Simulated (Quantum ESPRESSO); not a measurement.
# 2H-WSeTe, 1 layer: a series in biaxial strain, part 2 of 7

Aim: how the results for 2H-WSeTe, 1 layer change with biaxial strain.

Quantum ESPRESSO 7.5; plane-wave DFT, PBE, GBRV ultrasoft pseudopotentials.

So far. Step 2 (Variable-cell relaxation of the reference):  The last row is no step: it is a fresh SCF in the final cell with a new plane-wave basis, -0 meV from the row before.

**3. Relaxation with pw.x, -4 %**

File m0.relax.in:

```
&control
  prefix = 'm0.relax'
  outdir = './out'
  pseudo_dir = './pseudo'
  nstep = 40
  forc_conv_thr = 0.0003
  calculation = 'relax'
  tstress = .true.
/
&system
  ibrav = 0
  nat = 3
  ntyp = 3
  ecutwfc = 50
  ecutrho = 250
  occupations = 'smearing'
  smearing = 'fd'
  degauss = 0.002
/
&electrons
  conv_thr = 1e-09
  mixing_beta = 0.4
  electron_maxstep = 120
  mixing_mode = 'plain'
/
&ions
/
ATOMIC_SPECIES
  Te  127.6000  te_pbe_v1.uspp.F.UPF
  W   183.8400  w_pbe_v1.2.uspp.F.UPF
  Se  78.9710  se_pbe_v1.uspp.F.UPF
CELL_PARAMETERS angstrom
  3.30244982016000 0.00000000000000 0.00000000000000
  -1.65122491008000 2.86000543968000 0.00000000000000
  0.00000000000000 0.00000000000000 18.85754675600000
ATOMIC_POSITIONS crystal
  Te  0.333333333300 0.666666666700 0.407024988500
  W   0.000000000000 0.000000000000 0.506884014100
  Se  0.333333333300 0.666666666700 0.592940234400
K_POINTS automatic
  12 12 1 0 0 0
```

On the command line:

```
$ OMP_NUM_THREADS=1 mpirun -n 8 pw.x -nk 8 -in m0.relax.in > m0.relax.out
```

The program printed:

```text
[banner, memory and clock lines left out]
Program PWSCF v.7.5 starts
[citation notice left out]

[...]
Message from routine setup:
[...]
bravais-lattice index     =            0
     lattice parameter (alat)  =       6.2407  a.u.
     unit-cell volume          =    1201.9458 (a.u.)^3
     number of atoms/cell      =            3
     number of atomic types    =            3
     number of electrons       =        26.00
     number of Kohn-Sham states=           17
     kinetic-energy cutoff     =      50.0000  Ry
     charge density cutoff     =     250.0000  Ry
     scf convergence threshold =      1.0E-09
     mixing beta               =       0.4000
     number of iterations used =            8  plain     mixing
     energy convergence thresh.=      1.0E-04
     force convergence thresh. =      3.0E-04
     Exchange-correlation= SLA  PW   PBE  PBE
                           (   1   4   3   4   0   0   0)
     nstep                     =           40

[...]
PseudoPot. # 1 for Te read from file:
     ./pseudo/te_pbe_v1.uspp.F.UPF
     Pseudo is Ultrasoft + core correction, Zval =  6.0
     Generated by new atomic code, or converted to UPF format
     Using radial grid of  891 points,  5 beta functions with:
                l(1) =   0
                l(2) =   0
                l(3) =   1
                l(4) =   1
                l(5) =   2
     Q(r) pseudized with  6 coefficients,  rinner =    1.800   1.800   1.800
                                                       1.800   1.800

     PseudoPot. # 2 for W  read from file:
     ./pseudo/w_pbe_v1.2.uspp.F.UPF
     Pseudo is Ultrasoft + core correction, Zval = 14.0
     Generated by new atomic code, or converted to UPF format
     Using radial grid of  923 points,  8 beta functions with:
                l(1) =   0
                l(2) =   0
                l(3) =   0
                l(4) =   1
                l(5) =   1
                l(6) =   2
                l(7) =   2
                l(8) =   3
     Q(r) pseudized with  6 coefficients,  rinner =    1.350   1.350   1.350
                                                       1.350   1.350   1.350
                                                       1.350

     PseudoPot. # 3 for Se read from file:
     ./pseudo/se_pbe_v1.uspp.F.UPF
     Pseudo is Ultrasoft + core correction, Zval =  6.0
     Generated by new atomic code, or converted to UPF format
     Using radial grid of  877 points,  6 beta functions with:
                l(1) =   0
                l(2) =   0
                l(3) =   1
                l(4) =   1
                l(5) =   2
                l(6) =   2
     Q(r) pseudized with  8 coefficients,  rinner =    1.300   1.300   1.300
                                                       1.300   1.300

     atomic species   valence    mass     pseudopotential
     Te                6.00   127.60000     Te( 1.00)
     W                14.00   183.84000     W ( 1.00)
     Se                6.00    78.97100     Se( 1.00)

      6 Sym. Ops. (no inversion) found

[...]
number of k points=    19  Fermi-Dirac smearing, width (Ry)=  0.0020
[...]
Dense  grid:    80243 G-vectors     FFT dimensions: (  32,  32, 180)

     Smooth grid:    57203 G-vectors     FFT dimensions: (  30,  30, 162)

     Check: negative core charge=   -0.000001

     Initial potential from superposition of free atoms

     starting charge      25.8994, renormalised to      26.0000

     negative rho (up, down):  6.220E-02 0.000E+00
     Starting wfcs are   21 randomized atomic wfcs

     per-process dynamical memory:    68.3 Mb

     Self-consistent Calculation

     iteration #  1     ecut=    50.00 Ry     beta= 0.40
     Davidson diagonalization with overlap
     ethr =  1.00E-02,  avg # of iterations =  2.1

     Threshold (ethr) on eigenvalues was too large:
     Diagonalizing with lowered threshold

     Davidson diagonalization with overlap
     ethr =  7.09E-04,  avg # of iterations =  1.1

     negative rho (up, down):  6.409E-02 0.000E+00

     total energy              =    -229.21598961 Ry
     estimated scf accuracy    <       0.19774500 Ry

     iteration #  2     ecut=    50.00 Ry     beta= 0.40
[...]
negative rho (up, down):  6.425E-02 0.000E+00

[...]
total energy              =    -229.20736542 Ry
     estimated scf accuracy    <       0.69072594 Ry

     iteration #  3     ecut=    50.00 Ry     beta= 0.40
[...]
negative rho (up, down):  6.504E-02 0.000E+00

[...]
total energy              =    -229.28240570 Ry
     estimated scf accuracy    <       0.02307693 Ry

     iteration #  4     ecut=    50.00 Ry     beta= 0.40
[...]
negative rho (up, down):  6.611E-02 0.000E+00

[...]
total energy              =    -229.28513188 Ry
     estimated scf accuracy    <       0.01537148 Ry

     iteration #  5     ecut=    50.00 Ry     beta= 0.40
[...]
negative rho (up, down):  6.671E-02 0.000E+00

[...]
total energy              =    -229.28683907 Ry
     estimated scf accuracy    <       0.00051502 Ry

     iteration #  6     ecut=    50.00 Ry     beta= 0.40
[...]
negative rho (up, down):  6.686E-02 0.000E+00

[...]
total energy              =    -229.28695734 Ry
     estimated scf accuracy    <       0.00014436 Ry

     iteration #  7     ecut=    50.00 Ry     beta= 0.40
[...]
negative rho (up, down):  6.683E-02 0.000E+00

[...]
total energy              =    -229.28698666 Ry
     estimated scf accuracy    <       0.00000338 Ry

     iteration #  8     ecut=    50.00 Ry     beta= 0.40
[...]
negative rho (up, down):  6.677E-02 0.000E+00

[...]
total energy              =    -229.28699687 Ry
     estimated scf accuracy    <       0.00000271 Ry

     iteration #  9     ecut=    50.00 Ry     beta= 0.40
[...]
negative rho (up, down):  6.675E-02 0.000E+00

[...]
total energy              =    -229.28699727 Ry
     estimated scf accuracy    <       0.00000007 Ry

     iteration # 10     ecut=    50.00 Ry     beta= 0.40
[...]
negative rho (up, down):  6.673E-02 0.000E+00

[...]
total energy              =    -229.28699731 Ry
     estimated scf accuracy    <       0.00000002 Ry

     iteration # 11     ecut=    50.00 Ry     beta= 0.40
[...]
negative rho (up, down):  6.673E-02 0.000E+00

[...]
End of self-consistent calculation

          k = 0.0000 0.0000 0.0000 (  7047 PWs)   bands (ev):

   -72.7821 -37.1022 -36.9141 -36.9141 -13.4682 -12.0221  -5.2574  -1.6132
    -1.1198  -1.1198   0.3635   0.3635   0.5539   4.2483   4.2483   5.1598
     5.1598

          k = 0.0000 0.0962 0.0000 (  7094 PWs)   bands (ev):

   -72.7814 -37.0993 -36.9295 -36.9177 -13.3630 -11.9397  -5.1184  -1.8008
    -1.2714  -1.0511   0.1350   0.2231   0.6218   3.9046   4.2918   4.4562
     5.0490

[...]
the Fermi energy is     1.7266 ev

!    total energy              =    -229.28699732 Ry
     estimated scf accuracy    <          7.9E-10 Ry
     smearing contrib. (-TS)   =      -0.00000000 Ry
     internal energy E=F+TS    =    -229.28699732 Ry

     The total energy is F=E-TS. E is the sum of the following terms:
     one-electron contribution =    -896.58134714 Ry
     hartree contribution      =     449.55800957 Ry
     xc contribution           =     -85.62311281 Ry
     ewald contribution        =     303.35945306 Ry

     convergence has been achieved in  11 iterations

     negative rho (up, down):  6.673E-02 0.000E+00

     Forces acting on atoms (cartesian axes, Ry/au):

     atom    1 type  1   force =     0.00000000    0.00000000   -0.03807407
     atom    2 type  2   force =     0.00000000    0.00000000    0.00213649
     atom    3 type  3   force =     0.00000000    0.00000000    0.03593758

     Total force =     0.052400     Total SCF correction =     0.000051

     Computing stress (Cartesian axis) and pressure

     negative rho (up, down):  6.673E-02 0.000E+00
          total   stress  (Ry/bohr**3)                   (kbar)     P=       38.56
   0.00029302  -0.00000000   0.00000000           43.11       -0.00        0.00
  -0.00000000   0.00029302   0.00000000           -0.00       43.11        0.00
   0.00000000   0.00000000   0.00020027            0.00        0.00       29.46

     BFGS Geometry Optimization
     Energy error            =      2.7E-03 Ry
     Gradient error          =      3.8E-02 Ry/Bohr

     number of scf cycles    =   1
     number of bfgs steps    =   0

     energy             new  =    -229.2869973194 Ry

     new trust radius        =       0.0380740699 bohr
     new conv_thr            =       0.0000000010 Ry

ATOMIC_POSITIONS (crystal)
Te               0.3333333333        0.6666666667        0.4059565605
W                0.0000000000        0.0000000000        0.5069439679
Se               0.3333333333        0.6666666667        0.5939487086

[...]
NEW-OLD atomic charge density approx. for the potential

     Check: negative core charge=   -0.000001

     negative rho (up, down):  6.675E-02 0.000E+00

     per-process dynamical memory:    99.4 Mb

[...]
!    total energy              =    -229.28924333 Ry
[...]
Total force =     0.033501     Total SCF correction =     0.000012
[...]
number of bfgs steps    =   1
[...]
energy             new  =    -229.2892433327 Ry
[...]
new trust radius        =       0.0418814769 bohr
[...]
!    total energy              =    -229.29060256 Ry
[...]
Total force =     0.013843     Total SCF correction =     0.000033
[...]
number of bfgs steps    =   2
[...]
energy             new  =    -229.2906025587 Ry
[...]
new trust radius        =       0.0296767988 bohr
[...]
!    total energy              =    -229.29089557 Ry
[...]
Total force =     0.000729     Total SCF correction =     0.000022
[...]
number of bfgs steps    =   3
[...]
energy             new  =    -229.2908955731 Ry
[...]
new trust radius        =       0.0016394260 bohr
[...]
Self-consistent Calculation

     iteration #  1     ecut=    50.00 Ry     beta= 0.40
     Davidson diagonalization with overlap
     ethr =  1.00E-06,  avg # of iterations =  2.0

     Threshold (ethr) on eigenvalues was too large:
     Diagonalizing with lowered threshold

     Davidson diagonalization with overlap
     ethr =  9.94E-10,  avg # of iterations =  5.1

     negative rho (up, down):  6.669E-02 0.000E+00

     total energy              =    -229.29089620 Ry
     estimated scf accuracy    <       0.00000044 Ry

[...]
iteration #  8     ecut=    50.00 Ry     beta= 0.40
[...]
negative rho (up, down):  6.669E-02 0.000E+00

[...]
End of self-consistent calculation

          k = 0.0000 0.0000 0.0000 (  7047 PWs)   bands (ev):

   -72.7931 -37.0901 -36.8885 -36.8885 -13.2686 -11.9670  -5.1377  -1.6990
    -0.8159  -0.8159   0.4550   0.6050   0.6050   4.2163   4.2163   5.1222
     5.1229

          k = 0.0000 0.0962 0.0000 (  7094 PWs)   bands (ev):

   -72.7924 -37.0874 -36.9034 -36.8920 -13.1665 -11.8797  -4.9969  -1.7983
    -1.0356  -0.7517   0.2673   0.4700   0.6149   3.8524   4.2402   4.4156
     5.0196

[...]
the Fermi energy is     1.7099 ev

!    total energy              =    -229.29089636 Ry
     estimated scf accuracy    <          1.6E-12 Ry
     smearing contrib. (-TS)   =      -0.00000000 Ry
     internal energy E=F+TS    =    -229.29089636 Ry

     The total energy is F=E-TS. E is the sum of the following terms:
     one-electron contribution =    -883.04173621 Ry
     hartree contribution      =     442.82375057 Ry
     xc contribution           =     -85.53051603 Ry
     ewald contribution        =     296.45760531 Ry

     convergence has been achieved in   8 iterations

     negative rho (up, down):  6.669E-02 0.000E+00

     Forces acting on atoms (cartesian axes, Ry/au):

     atom    1 type  1   force =     0.00000000   -0.00000000   -0.00003572
     atom    2 type  2   force =     0.00000000    0.00000000    0.00004935
     atom    3 type  3   force =     0.00000000    0.00000000   -0.00001364

     Total force =     0.000062     Total SCF correction =     0.000003

     Computing stress (Cartesian axis) and pressure

     negative rho (up, down):  6.669E-02 0.000E+00
          total   stress  (Ry/bohr**3)                   (kbar)     P=       20.35
   0.00020950   0.00000000   0.00000000           30.82        0.00        0.00
   0.00000000   0.00020950  -0.00000000            0.00       30.82       -0.00
   0.00000000   0.00000000  -0.00000399            0.00        0.00       -0.59

     Energy error            =      7.8E-07 Ry
     Gradient error          =      4.9E-05 Ry/Bohr

     bfgs converged in   5 scf cycles and   4 bfgs steps
     (criteria: energy <  1.0E-04 Ry, force <  3.0E-04 Ry/Bohr)

     End of BFGS Geometry Optimization

     Final energy             =    -229.2908963566 Ry

     File ./out/m0.relax.bfgs deleted, as requested
Begin final coordinates

ATOMIC_POSITIONS (crystal)
Te               0.3333333333        0.6666666667        0.4039024993
W                0.0000000000        0.0000000000        0.5070761735
Se               0.3333333333        0.6666666667        0.5958705642
End final coordinates

[...]
```

Elapsed: 57 s, on 8 MPI ranks of Arm Neoverse V1, shared host; peak memory 1.4 GiB.

The steps of the relaxation:

```
step  energy less that of the first step (eV)  largest force (eV/Å)
   1                                   0.0000                0.9789
   2                                  -0.0306                0.6257
   3                                  -0.0491                0.2614
   4                                  -0.0530                0.0152
   5                                  -0.0530                0.0013
```

The atoms that moved most (Å):

```
atom     dx     dy      dz  length
 Te1  0.000  0.000  -0.059   0.059
 Se3  0.000  0.000   0.055   0.055
```

The relaxed structure:

```
CELL_PARAMETERS angstrom
3.30245 0.00000 0.00000
-1.65122 2.86001 0.00000
0.00000 0.00000 18.85755
ATOMIC_POSITIONS crystal
Te 0.33333 0.66667 0.40390
W 0.00000 0.00000 0.50708
Se 0.33333 0.66667 0.59587
```

The relaxation lowers the energy by 18 meV an atom.

Read from the output:

```
free energy  : -3119.6616 eV
Fermi energy : 1.710 eV
```

(Continued in part 3 of 7.)

[Logs are printed without paths, hosts, clocks, repeated set-up lines and the standing remarks that a program may print on its own settings, such as how far it seeks lower states.]

[Hosts, paths, dates, database ids (printed as entryN), source tags and the programs' standing remarks are cut or masked in the printed files.]

[Maps of the electrostatic potential energy from the unnamed code leave out the sawtooth potential of an applied field or a dipole correction, so their vacuum need not be flat; planar profiles and work functions include it.]
